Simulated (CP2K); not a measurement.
# Core excitations of formamide monohydrate, part 3 of 3

Aim: the absorption lines of gas-phase formamide monohydrate (N K and O K edges), atom by atom, and how they depend on functional, basis and the core-level correction.

CP2K 2026.2; core excitations of formamide monohydrate by linear-response TDDFT with core-valence separation.

So far. Step 7 (Another functional, N K edge): Against PBEh(45%) in aug-cc-pVDZ, the leading line moves by -7.30 eV, to 390.36 eV; the strength of N1's goes from 0.0226 to 0.0173. The next line of N1 over the strength cut lies 0.77 eV higher, against 0.91. Step 8 (Another basis, N K edge): Against PBEh(45%) in aug-cc-pVDZ, the leading line moves by +0.17 eV, to 397.83 eV. The next line of N1 over the strength cut lies 1.54 eV higher, against 0.91.

### 9. Another functional, O K edge

Level of this step: core excitations by linear-response TDDFT with core-valence separation, all-electron GAPW, PBEh(60%) (CP2K).

Changed: functional from PBEh(45%) to PBEh(60%).

Input file run.inp:

```
&GLOBAL
  PROJECT mol
  RUN_TYPE ENERGY
  PRINT_LEVEL LOW
  PREFERRED_DIAG_LIBRARY SCALAPACK
&END GLOBAL
&FORCE_EVAL
  &DFT
    BASIS_SET_FILE_NAME EMSL_BASIS_SETS
    POTENTIAL_FILE_NAME POTENTIAL
    AUTO_BASIS RI_XAS MEDIUM
    CHARGE 0
    &MGRID
      CUTOFF 300
      REL_CUTOFF 50
      NGRIDS 5
    &END MGRID
    &QS
      METHOD GAPW
    &END QS
    &POISSON
      PERIODIC NONE
      PSOLVER WAVELET
    &END POISSON
    &SCF
      SCF_GUESS ATOMIC
      EPS_SCF 1.0E-07
      MAX_SCF 60
    &END SCF
    &XC
      &XC_FUNCTIONAL
        &HYB_GGA_XC_PBEH
          _BETA 0.60
        &END HYB_GGA_XC_PBEH
      &END XC_FUNCTIONAL
      &HF
        FRACTION 0.6
        &MEMORY
          MAX_MEMORY 4800
        &END MEMORY
      &END HF
    &END XC
    &XAS_TDP
      &DONOR_STATES
        DEFINE_EXCITED BY_INDEX
        ATOM_LIST 3 4
        STATE_TYPES 1s 1s
        N_SEARCH 4
        LOCALIZE
      &END DONOR_STATES
      TAMM_DANCOFF T
      N_EXCITED 24
      GRID O 150 200
      &KERNEL
        RI_REGION 3
        &XC_FUNCTIONAL
          &HYB_GGA_XC_PBEH
            _BETA 0.60
          &END HYB_GGA_XC_PBEH
        &END XC_FUNCTIONAL
        &EXACT_EXCHANGE
          FRACTION 0.6
        &END EXACT_EXCHANGE
      &END KERNEL
    &END XAS_TDP
    &LOCALIZE
    &END LOCALIZE
  &END DFT
  &SUBSYS
    &CELL
      ABC 13 13 13
      PERIODIC NONE
    &END CELL
    &TOPOLOGY
      &CENTER_COORDINATES
      &END CENTER_COORDINATES
    &END TOPOLOGY
    &COORD
      N     0.173810    0.439417   -1.108661
      C    -1.003613   -0.144973   -0.790112
      O    -1.268294   -0.638628    0.312899
      O     1.127358   -0.104790    1.639717
      H     0.312673    0.857261   -2.020454
      H     0.902008    0.519857   -0.395980
      H    -1.738583   -0.152612   -1.620758
      H     0.210587   -0.412953    1.421871
      H     1.284053   -0.362577    2.561478
    &END COORD
    &KIND N
      BASIS_SET aug-cc-pVDZ
      POTENTIAL ALL
    &END KIND
    &KIND C
      BASIS_SET aug-cc-pVDZ
      POTENTIAL ALL
    &END KIND
    &KIND O
      BASIS_SET aug-cc-pVDZ
      POTENTIAL ALL
    &END KIND
    &KIND H
      BASIS_SET aug-cc-pVDZ
      POTENTIAL ALL
    &END KIND
  &END SUBSYS
&END FORCE_EVAL
```

Started as:

```console
$ OMP_NUM_THREADS=2 cp2k.psmp -i run.inp -o run.out
```

Numbers of over 12 decimals in the logs are rounded to 6 here.

The program printed:

```text
 [... SCF ...]
 Total energy:                                              -246.119737
 [...]
  # Start of calculations for donor state of type 1s for atom   3 of kind O
    The following localized MO(s) have been associated with the donor state(s)
    based on the overlap with the components of a minimal STO basis:
                                             Spin   MO index     overlap(sum)
                                                1          1          0.99688
[...]
Mulliken population analysis retricted to the associated MO(s) yields:
                                                  Spin  MO index     charge
                                                     1         2      0.998
    Calculations done:
    First singlet XAS excitation energy (eV):                535.985476
  !===========================================================================!
  !     End of TDDFPT driven X-rays absorption spectroscopy calculations      !
  !===========================================================================!
 ENERGY| Total FORCE_EVAL ( QS ) energy [hartree]           -246.119737
```

The job ended after 58 s (2 threads of Arm Neoverse V1, shared host; peak memory 1.4 GiB; 95 s of CPU time).

Against PBEh(45%) in aug-cc-pVDZ, the leading lines move by +5.83 eV (O3, to 533.46) and +6.19 eV (O4, to 535.99); the strength of O3's goes from 0.0356 to 0.0404. The next line of O3 over the strength cut lies 4.41 eV higher, against 3.32.

### 10. Another basis, O K edge

Changed: basis from aug-cc-pVDZ to pc-1.

Input file run.inp:

```
&GLOBAL
  PROJECT mol
  RUN_TYPE ENERGY
  PRINT_LEVEL LOW
  PREFERRED_DIAG_LIBRARY SCALAPACK
&END GLOBAL
&FORCE_EVAL
  &DFT
    BASIS_SET_FILE_NAME EMSL_BASIS_SETS
    POTENTIAL_FILE_NAME POTENTIAL
    AUTO_BASIS RI_XAS MEDIUM
    CHARGE 0
    &MGRID
      CUTOFF 300
      REL_CUTOFF 50
      NGRIDS 5
    &END MGRID
    &QS
      METHOD GAPW
    &END QS
    &POISSON
      PERIODIC NONE
      PSOLVER WAVELET
    &END POISSON
    &SCF
      SCF_GUESS ATOMIC
      EPS_SCF 1.0E-07
      MAX_SCF 60
    &END SCF
    &XC
      &XC_FUNCTIONAL
        &HYB_GGA_XC_PBEH
          _BETA 0.45
        &END HYB_GGA_XC_PBEH
      &END XC_FUNCTIONAL
      &HF
        FRACTION 0.45
        &MEMORY
          MAX_MEMORY 4800
        &END MEMORY
      &END HF
    &END XC
    &XAS_TDP
      &DONOR_STATES
        DEFINE_EXCITED BY_INDEX
        ATOM_LIST 3 4
        STATE_TYPES 1s 1s
        N_SEARCH 4
        LOCALIZE
      &END DONOR_STATES
      TAMM_DANCOFF T
      N_EXCITED 24
      GRID O 150 200
      &KERNEL
        RI_REGION 3
        &XC_FUNCTIONAL
          &HYB_GGA_XC_PBEH
            _BETA 0.45
          &END HYB_GGA_XC_PBEH
        &END XC_FUNCTIONAL
        &EXACT_EXCHANGE
          FRACTION 0.45
        &END EXACT_EXCHANGE
      &END KERNEL
    &END XAS_TDP
    &LOCALIZE
    &END LOCALIZE
  &END DFT
  &SUBSYS
    &CELL
      ABC 13 13 13
      PERIODIC NONE
    &END CELL
    &TOPOLOGY
      &CENTER_COORDINATES
      &END CENTER_COORDINATES
    &END TOPOLOGY
    &COORD
      N     0.173810    0.439417   -1.108661
      C    -1.003613   -0.144973   -0.790112
      O    -1.268294   -0.638628    0.312899
      O     1.127358   -0.104790    1.639717
      H     0.312673    0.857261   -2.020454
      H     0.902008    0.519857   -0.395980
      H    -1.738583   -0.152612   -1.620758
      H     0.210587   -0.412953    1.421871
      H     1.284053   -0.362577    2.561478
    &END COORD
    &KIND N
      BASIS_SET pc-1
      POTENTIAL ALL
    &END KIND
    &KIND C
      BASIS_SET pc-1
      POTENTIAL ALL
    &END KIND
    &KIND O
      BASIS_SET pc-1
      POTENTIAL ALL
    &END KIND
    &KIND H
      BASIS_SET pc-1
      POTENTIAL ALL
    &END KIND
  &END SUBSYS
&END FORCE_EVAL
```

The program printed:

```text
 [... SCF ...]
 Total energy:                                              -246.018685
 [...]
  # Start of calculations for donor state of type 1s for atom   3 of kind O
    The following localized MO(s) have been associated with the donor state(s)
    based on the overlap with the components of a minimal STO basis:
                                             Spin   MO index     overlap(sum)
                                                1          1          0.99878
[...]
Mulliken population analysis retricted to the associated MO(s) yields:
                                                  Spin  MO index     charge
                                                     1         2      1.000
    Calculations done:
    First singlet XAS excitation energy (eV):                529.479841
  !===========================================================================!
  !     End of TDDFPT driven X-rays absorption spectroscopy calculations      !
  !===========================================================================!
 ENERGY| Total FORCE_EVAL ( QS ) energy [hartree]           -246.018685
```

The job ended after 41 s (2 threads; peak memory 1.2 GiB).

Against PBEh(45%) in aug-cc-pVDZ, the leading lines move by -0.71 eV (O3, to 526.92) and -0.32 eV (O4, to 529.48); the strength of O3's goes from 0.0356 to 0.0377. The next line of O3 over the strength cut lies 4.50 eV higher, against 3.32.

```
                                       atom  energy (eV)  states  strength, one atom
           O3 (bonded to C, takes 1 H bond)       526.92       1              0.0377
                                                  531.42       1              0.0053
                                                  532.20       1              0.0017
                                                  532.94       1              0.0045
O4 (bonded to 2 H, gives 1 H bond, takes 1)       529.48       1              0.0191
                                                  531.92       1              0.0041
                                                  532.07       1              0.0367
                                                  532.65       1              0.0050
```

### 11. The N K edge level by level

```
           level  exact exchange (%)  N1 (eV)
            PBE0                  25   390.36
       PBEh(45%)                  45   397.66
PBEh(45%) + GW2X                  45   403.15
```

Leading lines.

### 12. The O K edge level by level

```
           level  exact exchange (%)  O3 (eV)  O4 (eV)
       PBEh(45%)                  45   527.63   529.80
       PBEh(60%)                  60   533.46   535.99
PBEh(45%) + GW2X                  45   532.33   535.66
```

Leading lines.

### 13. Summary of results

| Quantity | Value |
| --- | --- |
| N 1s ionisation energy, PBEh(45%) + GW2X | N1 407.02 eV |
| O 1s ionisation energy, PBEh(45%) + GW2X | O3 537.40 and O4 538.46 eV |
| N K edge, leading lines, PBEh(45%) + GW2X | N1 403.15 eV |
| O K edge, leading lines, PBEh(45%) + GW2X | O3 532.33 eV and O4 535.66 eV |

In words: At the N K edge the leading line of N1 moves from 390.4 eV (PBE0) to 397.7 eV (PBEh(45%)); with GW2X it lies at 403.1 eV (PBEh(45%)). At the O K edge the leading line of O3 moves from 527.6 eV (PBEh(45%)) to 533.5 eV (PBEh(60%)); with GW2X it lies at 532.3 eV (PBEh(45%)). At PBEh(45%) + GW2X the leading lines run from O3 (bonded to C, takes 1 H bond) to O4 (bonded to 2 H, gives 1 H bond, takes 1) over 3.33 eV. Lines are vertical, at one geometry, with no vibrational structure. GW2X ionisation energies and lines can be off by 1 to 2 eV either way, and a good line position may hide errors that cancel. These values hold no scalar relativity, about 0.2 eV for N 1s. Rydberg lines, and the discretised continuum above threshold, depend on the basis and the box. This is one low-energy arrangement of the cluster, relaxed without a dispersion correction; others exist.

[Banner, clock and machine lines of the logs are left out without a mark of their own.]

[Logs are printed without paths, hosts, clocks, repeated set-up lines and the standing remarks that a program may print on its own settings, such as how far it seeks lower states.]

[Hosts, paths, dates, database ids (printed as entryN), source tags and the programs' standing remarks are cut or masked in the printed files.]
